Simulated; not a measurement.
Computed results, one entry a study.

```
! title: Work function of Li(100): what the settings cost and change
! method: plane-wave DFT, PBE, built-in PAW
! program: unnamed code
! settings of one run: metal Li, face 100, setting cutoff 200 eV
! cost: 13 runs, 4.2 min in all on 2 threads of Arm Neoverse N1, shared host (the runs of this entry)
! notes: The program’s warnings: cutoff below recommended, vacuum density over bound and xc potential rough in thin density. Against the finest mesh, 18 points along a, the coarser ones are off by +0.29 (2), -0.02 (4) and +0.01 (8) eV. The ladder’s slabs use the tabulated experimental lattice constant (two decimals; a low-temperature value for the alkali metals).
! work function, cutoff 420 eV: 3.036 eV
! work function, cutoff 600 eV: 3.036 eV
! work function, mesh 2x2: 3.323 eV
! work function, Gaussian smearing 0.05 eV: 3.013 eV
CELL_PARAMETERS angstrom
3.49000 0.00000 0.00000
0.00000 3.49000 0.00000
0.00000 0.00000 28.47000
ATOMIC_POSITIONS crystal
Li 0.00000 0.00000 0.31612
Li 0.50000 0.50000 0.37741
Li 0.00000 0.00000 0.43871
Li 0.50000 0.50000 0.50000
Li 0.00000 0.00000 0.56129
Li 0.50000 0.50000 0.62259
Li 0.00000 0.00000 0.68388
```

[Logs are printed without paths, hosts, clocks, repeated set-up lines and the standing remarks that a program may print on its own settings, such as how far it seeks lower states.]

[Hosts, paths, dates, database ids (printed as entryN), source tags and the programs' standing remarks are cut or masked in the printed files.]

[Maps of the electrostatic potential energy from the program leave out the sawtooth potential of an applied field or a dipole correction, so their vacuum need not be flat; planar profiles and work functions include it.]
